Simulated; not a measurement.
# Hybrid functionals on twisted fluorographene bilayer, 53.99° (728 atoms)

Aim: see how levels and forces of twisted fluorographene bilayer, 53.99° (728 atoms) change from semilocal to hybrid functionals, and at what cost.

Program: an electronic-structure code. Level of theory: Kohn-Sham DFT, PBE+D4, PAW (set soft_2), plane waves. Results are calculated unless marked as measured.

Most raw output is cut from this account.

### Step 1. Starting point

The cell holds 728 atoms: 364 C and 364 F. Its edges and angles: a = 24.802 Å, b = 24.802 Å, c = 25.140 Å, α = 90.0°, β = 90.0°, γ = 120.0°. It derives from CF (fluorographene). Fluorographene (a = 2.6 Å) under fluorographene (a = 2.6 Å), bilayer, commensurate cell of 91 unit cells a layer, twist 53.99 deg; facing planes 2.66 Å apart; 16 Å of vacuum; layers as built, displaced by a Gaussian of 0.01 Å. Regions: layer 1, 364 atoms (182 C and 182 F); layer 2, 364 atoms (182 C and 182 F). Vacuum lies along c.

Before any run, some limits are plain. Beside vacuum, support functions can miss their usual error bounds without a warning. Only the Γ point is sampled, in a cell whose shortest periodic width is 21 Å.

### Step 2. Plane-wave single point

The first run fixes the reference, at a cutoff of 420 eV.

The input, input.yaml:

```yaml
crystal:
  lattice:
    - [24.8024, 0.0, 0.0]
    - [-12.4012, 21.47951, 0.0]
    - [0.0, 0.0, 25.14]
  atoms:
    - { symbol: C, position: [0.06933, 0.88678, 0.39234] }
    - { symbol: C, position: [0.07317, 0.82741, 0.37184] }
    - { symbol: F, position: [0.06994, 0.88692, 0.44673] }
    - { symbol: F, position: [0.07321, 0.82737, 0.31784] }
    - { symbol: C, position: [0.12471, 0.00729, 0.39215] }
    - { symbol: C, position: [0.1277, 0.94847, 0.37275] }
    - { symbol: F, position: [0.1239, 0.0071, 0.44744] }
    - { symbol: F, position: [0.12812, 0.94779, 0.31884] }
    - { symbol: C, position: [0.08077, 0.7101, 0.3919] }
    - { symbol: C, position: [0.08467, 0.65259, 0.37323] }
    - { symbol: F, position: [0.08088, 0.71054, 0.44746] }
    - { symbol: F, position: [0.08443, 0.65171, 0.31834] }
    - { symbol: C, position: [0.13602, 0.8323, 0.39209] }
    - { symbol: C, position: [0.1387, 0.77269, 0.37285] }
    - { symbol: F, position: [0.13503, 0.83143, 0.44671] }
    - { symbol: F, position: [0.13925, 0.77337, 0.31809] }
    - { symbol: C, position: [0.19059, 0.95257, 0.39268] }
    - { symbol: C, position: [0.19365, 0.89381, 0.37309] }
    - { symbol: F, position: [0.19095, 0.95264, 0.44724] }
    - { symbol: F, position: [0.19427, 0.89355, 0.31862] }
    - { symbol: C, position: [0.09142, 0.53466, 0.39233] }
    - { symbol: C, position: [0.09487, 0.47575, 0.37301] }
    - { symbol: F, position: [0.09147, 0.535, 0.44737] }
    - { symbol: F, position: [0.0952, 0.47612, 0.31899] }
    - { symbol: C, position: [0.14643, 0.65555, 0.39243] }
    - { symbol: C, position: [0.14979, 0.59673, 0.3732] }
    - { symbol: F, position: [0.14662, 0.65526, 0.44704] }
    - { symbol: F, position: [0.15028, 0.59658, 0.3179] }
    - { symbol: C, position: [0.20229, 0.77669, 0.39231] }
    - { symbol: C, position: [0.20542, 0.7184, 0.3729] }
    - { symbol: F, position: [0.20125, 0.77685, 0.44743] }
    - { symbol: F, position: [0.20478, 0.71718, 0.31839] }
    [... 690 atom lines left out ...]
    - { symbol: F, position: [0.5513, 0.34489, 0.68226] }
    - { symbol: F, position: [0.55568, 0.40844, 0.55285] }
    - { symbol: C, position: [0.56186, 0.53253, 0.62664] }
    - { symbol: C, position: [0.56605, 0.59422, 0.60734] }
    - { symbol: F, position: [0.56281, 0.53288, 0.68176] }
    - { symbol: F, position: [0.56591, 0.59441, 0.55308] }
kpoints:
  mp_grid: { grid: [1, 1, 1] }
hamiltonian:
  xc: pbe
  dispersion: d4
scf:
  occupations: { method: fermi_dirac, width: 0.025 }
output:
  forces: true
  populations: true
  dos:
    method: { smearing: { sigma: 0.08 } }
    de: 0.1
    projected: { site_lists: { C: [C], F: [F] } }
  eigenvalues: true
  write_density: true
  write_potential: true
  volumetric_format: npy
```

On the command line:

```console
$ dft run input.yaml --threads 32 --pin off --max-ram 143360MiB --backend cuda --events-out ev --progress --plain --runs-dir out
```

The job ended after 23 s (1 × NVIDIA GB200 with 32 threads of Arm Neoverse V2, shared host; peak memory 7.8 GiB; 1.9 min of CPU time).

That memory is the host's; the program planned up to 70.4 GiB on the GPU. Forces of this run were stored rounded, and per-atom blocks of the log weren't kept.

The program notes that the exchange-correlation potential is rough where the density is thin.

Read from the output:

| Quantity | Value |
| --- | --- |
| free energy | -385234.6699 eV |
| free energy per atom | -529.1685 eV/atom |
| SCF cycles | 10 |
| r.m.s. force component | 0.3813 eV/Å |
| longest force | 1.78 eV/Å |
| Fermi energy | -0.4015 eV |
| gap (highest filled to lowest empty level) | 3.034 eV |
| potential in mid-vacuum, over the Fermi level | 6.186 eV |
| potential 4.5 Å over the upper face | 6.193 eV |
| potential 4.5 Å under the lower face | 6.179 eV |
| spilling of the projection | 0.006759 |

The r.m.s. force component of 0.38 eV/Å sets the scale for the differences below.

### Step 3. Functional r2SCAN+D4 (500 eV)

The meta-GGA r2SCAN uses the kinetic energy density as well as the density and its gradient. Besides, the parameters of the dispersion term change with the functional and the cutoff goes from 420 to 500 eV.

This step: Kohn-Sham DFT, r2SCAN+D4, PAW (set soft_2), plane waves.

input.yaml, as its differences from that of step 2:

```diff
@@ -10,3 +10,3 @@
 hamiltonian:
-  xc: pbe
+  xc: r2scan
   dispersion: d4
@@ -22,4 +22 @@
   eigenvalues: true
-  write_density: true
-  write_potential: true
-  volumetric_format: npy
```

It took 32 s on 1 × NVIDIA GB200 with 32 threads; peak memory 9.6 GiB; 2.1 min of CPU time.

That memory is the host's; the program planned up to 92.6 GiB on the GPU.

Forces differ from the reference by 154 meV/Å r.m.s., 40 % of their size; the gap by +0.45 eV.

### Step 4. Functional LDA (no dispersion)

LDA has no gradient correction and tends to overbind. Besides, the dispersion term is dropped.

This step: Kohn-Sham DFT, LDA, PAW (set soft_2), plane waves.

input.yaml, as its differences from that of step 3:

```diff
@@ -10,4 +10,3 @@
 hamiltonian:
-  xc: r2scan
-  dispersion: d4
+  xc: lda
 scf:
```

It took 19 s on 1 × NVIDIA GB200 with 32 threads; peak memory 7.6 GiB; 64 s of CPU time.

That memory is the host's; the program planned up to 70.6 GiB on the GPU.

Keys that differ from the reference: hamiltonian.dispersion removed and hamiltonian.xc = "lda".

Forces differ from the reference by 336 meV/Å r.m.s., 88 % of their size; the gap by -0.19 eV.

### Step 5. Functional HSE06+D4, support functions

HSE06 mixes in a quarter of exact exchange at short range, which counters self-interaction, at a higher cost. Besides, the parameters of the dispersion term change with the functional, the program derives a nominal cutoff of 631 eV for this run, against the reference's 420 and the basis becomes support functions.

This step: Kohn-Sham DFT, HSE06+D4, PAW (set soft_2), localised support functions (medium).

input.yaml, the sections that differ from step 4:

```yaml
hamiltonian:
  xc: hse06
  dispersion: d4
scf:
  occupations: { method: fermi_dirac, width: 0.025 }
  eigensolver: { kind: { support_functions: { accuracy: medium } } }
  mixing: { beta: 0.2 }
  max_iter: 150
output:
  forces: true
  populations: true
  dos:
    method: { smearing: { sigma: 0.08 } }
    de: 0.1
    projected: { site_lists: { C: [C], F: [F] } }
# crystal, kpoints: as in step 4
```

Elapsed: 95 s, on 1 × NVIDIA GB200 with 32 threads; peak memory 14 GiB; 4.2 min of CPU time.

That memory is the host's; the program planned up to 56.2 GiB on the GPU.

The program notes that the band table was not solved further than the SCF left it and it switched symmetry off.

Keys that differ from the reference: hamiltonian.xc = "hse06", support_functions.accuracy = "medium", scf.max_iter = 150 and scf.mixing.beta = 0.2.

Forces differ from the reference by 383 meV/Å r.m.s., 100 % of their size; the gap by +1.7 eV. It took 95 s and 18 cycles; the reference's time can't be set against it, since the two runs asked for unlike analyses.

### Step 6. Functional PBEsol+D4

PBEsol restores the gradient expansion of exchange for slowly varying densities and usually gives shorter bonds in solids than PBE. Besides, the parameters of the dispersion term change with the functional.

This step: Kohn-Sham DFT, PBEsol+D4, PAW (set soft_2), plane waves.

input.yaml, the sections that differ from step 5:

```yaml
hamiltonian:
  xc: pbesol
  dispersion: d4
scf:
  occupations: { method: fermi_dirac, width: 0.025 }
output:
  forces: true
  populations: true
  dos:
    method: { smearing: { sigma: 0.08 } }
    de: 0.1
    projected: { site_lists: { C: [C], F: [F] } }
  eigenvalues: true
# crystal, kpoints: as in step 5
```

It took 21 s on 1 × NVIDIA GB200 with 32 threads; peak memory 7.7 GiB.

That memory is the host's; the program planned up to 70.4 GiB on the GPU.

Forces differ from the reference by 158 meV/Å r.m.s., 41 % of their size; the gap by -0.14 eV.

### Step 7. Functional PBE0+D4, support functions

PBE0 mixes in a quarter of exact exchange at all ranges. Besides, the parameters of the dispersion term change with the functional, the program derives a nominal cutoff of 631 eV for this run, against the reference's 420 and the basis becomes support functions.

This step: Kohn-Sham DFT, PBE0+D4, PAW (set soft_2), localised support functions (medium).

input.yaml, the sections that differ from step 6:

```yaml
hamiltonian:
  xc: pbe0
  dispersion: d4
scf:
  occupations: { method: fermi_dirac, width: 0.025 }
  eigensolver: { kind: { support_functions: { accuracy: medium } } }
  mixing: { beta: 0.2 }
  max_iter: 150
output:
  forces: true
  populations: true
  dos:
    method: { smearing: { sigma: 0.08 } }
    de: 0.1
    projected: { site_lists: { C: [C], F: [F] } }
# crystal, kpoints: as in step 6
```

Wall time 1.9 min (1 × NVIDIA GB200 with 32 threads); peak memory 14 GiB; 4.7 min of CPU time.

That memory is the host's; the program planned up to 56.8 GiB on the GPU.

Keys that differ from the reference: hamiltonian.xc = "pbe0", support_functions.accuracy = "medium", scf.max_iter = 150 and scf.mixing.beta = 0.2.

Forces differ from the reference by 377 meV/Å r.m.s., 99 % of their size; the gap by +2.5 eV. It took 1.9 min and 20 cycles; the reference's time can't be set against it, since the two runs asked for unlike analyses.

### Step 8. Cost against change

Each row is set against the plane-wave reference (Kohn-Sham DFT, PBE+D4, PAW (set soft_2), plane waves; r.m.s. force component 0.381 eV/Å). Times are for 1 × NVIDIA GB200 with 32 threads of Arm Neoverse V2, shared host. The reference's time includes grids, which some other runs skip.

```csv
run,"Δ force, r.m.s. (meV/Å)",share of r.m.s. force (%),Δ gap (eV),cycles,time,host memory (GiB),planned on the GPU (GiB)
reference,-,-,-,10,23 s,7.8,70
functional r2SCAN+D4 (500 eV),154,40.3,0.450,10,32 s,9.6,93
functional LDA (no dispersion),336,88.1,-0.191,10,19 s,7.6,71
"functional HSE06+D4, support functions",383,100,1.74,18,95 s,14,56
functional PBEsol+D4,158,41.5,-0.139,10,21 s,7.7,70
"functional PBE0+D4, support functions",377,98.8,2.50,20,1.9 min,14,57
```

### Step 9. What the reference run shows

With the settings judged, the reference run is read for its physics.

Length of the force by element:

```csv
element,coordination,atoms,mean length of the force (eV/Å),spread,least,most
C,all,364,0.746,0.331,0.0698,1.78
F,all,364,0.388,0.236,0.0357,1.33
```

Löwdin charges by element (they lack the spilled electrons, 0.037 e an atom on average):

```csv
element,coordination,atoms,mean charge (e),spread,least,most
C,all,364,0.291,0.0031,0.280,0.303
F,all,364,-0.217,0.0061,-0.236,-0.199
```

By region:

```csv
region,atoms,mean length of the force (eV/Å)
layer 1,364,0.545
layer 2,364,0.588
```

Density of states as counts of states in windows of 1 eV (from the Fermi level), total and some projections:

```csv
from (eV),to (eV),total,F p,C p,C s
-14,-13,54.0,7.0,26.8,16.6
-13,-12,90.0,13.6,46.7,24.8
-12,-11,96.0,23.0,46.1,22.8
-11,-10,172.8,94.0,43.3,15.5
-10,-9,287.8,140.4,117.3,7.6
-9,-8,381.0,229.8,132.7,2.6
-8,-7,283.5,138.7,135.7,4.6
-7,-6,249.2,181.8,59.6,5.5
-6,-5,572.2,510.9,38.1,17.5
-5,-4,340.5,300.6,28.3,9.1
-4,-3,219.5,158.3,54.2,5.3
-3,-2,157.7,93.9,61.4,1.4
-2,-1,32.2,14.4,17.5,0.0
-1,1,0.0,0.0,0.0,0.0
1,2,6.4,1.4,4.0,0.1
2,3,45.3,10.6,28.7,0.4
3,4,114.7,20.7,74.8,6.3
4,5,101.5,17.8,67.4,4.7
```

The curve was stored every 0.10 eV, coarse against its broadening of 0.08 eV, so these counts are rough.

Between -26 and -14 eV lie 587 more states.

The stored curve holds about 3524 of the 4004 electrons; the rest, give or take the few that broadening carries across the Fermi level, lie in deeper levels below its range.

Not all projections were asked for or kept, so they needn't add up to the total.

The levels nearest the highest filled one (over half full), pooled over k-points and spins:

```csv
level less the highest filled one (eV),occupation
-0.261,2
-0.252,2
-0.0418,2
-0.023,2
-0.0024,2
0,2
3.03,0
3.31,0
3.56,0
3.56,0
3.57,0
3.59,0
```

Planar average of the electrostatic potential energy along the normal, with the Fermi level as zero, after a running mean with a triangular window 4 Å wide at its base:

```csv
height (Å),potential energy (eV)
0.0,6.19
0.7,6.18
1.4,6.18
2.1,6.18
2.8,6.18
3.6,6.18
4.3,6.18
5.0,6.17
5.7,5.99
6.4,4.81
7.1,2.45
7.8,-1.82
8.5,-6.52
9.2,-10.07
10.1,-9.93
10.8,-6.31
11.5,-1.66
12.2,1.64
12.8,1.88
13.5,-0.76
14.2,-5.46
14.9,-9.34
15.8,-10.49
16.5,-7.30
17.2,-2.80
17.9,1.79
18.6,4.45
19.3,5.88
20.0,6.18
20.7,6.20
21.4,6.19
22.2,6.19
22.9,6.19
23.6,6.19
24.3,6.19
25.0,6.19
```

Mean Löwdin charges: C +0.29, F -0.22 e (they miss 0.68 % of the electrons, so they add up to more than the cell's charge). Charges this small depend on the projection, at times even in sign. The potential stands 7.72 eV above the highest filled level over the upper face and 7.71 eV under the lower one, a reading of the ionisation potential at this level.

### Step 10. Distances and neighbours

Bonds and neighbours are counted at the geometry of the runs.

Normalised to the volume that the atoms fill. g(r), total and by pair (bins of 0.2 Å):

```csv
r (Å),total,C-C,C-F,F-F
1.30,1.69,0.00,3.38,0.00
1.50,1.88,7.35,0.07,0.00
1.70,0.13,0.52,0.00,0.00
1.90,0.00,0.00,0.00,0.00
2.10,0.00,0.00,0.00,0.00
2.30,1.21,0.00,2.42,0.00
2.50,2.00,2.98,1.01,2.99
2.70,1.44,2.80,0.00,2.98
2.90,2.33,0.01,4.53,0.24
3.10,0.58,2.11,0.00,0.22
3.30,0.05,0.00,0.00,0.21
3.50,1.21,0.00,1.57,1.70
3.70,0.06,0.00,0.00,0.22
3.90,0.32,1.10,0.00,0.18
4.10,0.45,1.33,0.14,0.17
4.30,0.99,0.00,1.84,0.29
4.50,1.51,1.93,0.58,2.95
4.70,1.07,0.00,2.06,0.15
4.90,0.17,0.00,0.28,0.14
5.10,0.91,0.74,0.28,2.35
5.30,1.16,0.72,1.54,0.85
5.50,0.56,1.43,0.33,0.13
5.70,0.78,0.13,1.44,0.12
5.90,0.24,0.26,0.23,0.23
6.10,0.41,0.86,0.23,0.34
6.30,0.78,0.33,0.72,1.32
6.50,0.52,1.34,0.21,0.32
6.70,0.46,0.42,0.55,0.34
```

Bonds by pair of elements; cutoffs follow the first minimum of g(r), held within bounds set by covalent radii, and pairs that aren't listed don't count as bonded:

```csv
pair A-B,cutoff (Å),bonds,mean length (Å),spread (Å),shortest (Å),B about A,A about B
C-C,1.85,546,1.58,0.014,1.53,3,3
C-F,1.62,364,1.38,0.014,1.33,1,1
```

How many atoms have how many bonded neighbours:

```csv
element,mean,1,4
C,4,0,364
F,1,364,0
```

By these cutoffs all C atoms have 4 and all F atoms have 1 bonded neighbour.

The surroundings of C626, which bears the longest force, nearest first, numbered as they follow in the input and with coordinates relative to it.

```csv
atom,x,y,z,distance (Å),bonds,Löwdin charge (e),Fx,Fy,Fz (eV/Å)
C626,0.00,0.00,0.00,0.00,4,0.29,-0.41,-1.70,-0.32
F628,0.00,-0.04,-1.37,1.37,1,-0.22,-0.06,0.22,0.06
C621,0.80,1.21,0.48,1.53,4,0.30,0.42,1.08,0.29
C657,-1.51,0.04,0.48,1.59,4,0.29,0.38,0.50,0.20
C625,0.68,-1.38,0.48,1.61,4,0.30,-0.28,0.22,0.61
F623,0.80,1.23,1.84,2.36,1,-0.22,0.03,-0.17,0.21
F659,-1.52,0.05,1.87,2.41,1,-0.22,0.02,-0.14,-0.40
F627,0.68,-1.39,1.86,2.42,1,-0.22,-0.03,0.10,-0.17
```

The column of bonds counts only the pairs C-C within 1.85 Å, C-F within 1.62 Å; other neighbours, such as metal atoms beside each other in a compound, aren't counted, and periodic images can show an atom twice.

### Step 11. What came out

| Property | Result |
| --- | --- |
| free energy per atom | -529.1685 eV/atom |
| r.m.s. force component | 0.3813 eV/Å |
| gap (highest filled to lowest empty level) | 3.034 eV |
| potential in mid-vacuum, over the Fermi level | 6.186 eV |
| wall time of the 6 DFT runs | 5.1 min |

What this shows: In order of size, the gap is 2.84 eV (LDA), 2.90 eV (PBEsol), 3.03 eV (PBE), 3.48 eV (r2SCAN), 4.77 eV (HSE06, in support functions) and 5.53 eV (PBE0, in support functions). Among the changes of functional, dispersion, potentials or spin set against this reference that can be judged, functional LDA (no dispersion) moves the forces most, by 336 meV/Å r.m.s. (88 %). Left aside here: functional HSE06+D4, support functions (383 meV/Å) and functional PBE0+D4, support functions (377 meV/Å). The gap changes by +1.74 eV with HSE06 (besides, the parameters of the dispersion term change with the functional, the program derives a nominal cutoff of 631 eV for this run, against the reference's 420 and the basis becomes support functions).

Filled and empty levels are parted by 3.03 eV (at Γ alone); a semilocal functional tends to put such gaps too low. The potential stands 7.72 eV above the highest filled level over the upper face and 7.71 eV under the lower one, a reading of the ionisation potential at this level. With the cutoffs above, all C atoms have 4 and all F atoms have 1 bonded neighbour.

Caveats: The geometry was built by rule, was displaced at random and isn't relaxed at this level: its force components are 0.38 eV/Å r.m.s.

[Logs are printed without paths, hosts, clocks, repeated set-up lines and the standing remarks that a program may print on its own settings, such as how far it seeks lower states.]

[Hosts, paths, dates, database ids (printed as entryN), source tags and the programs' standing remarks are cut or masked in the printed files.]
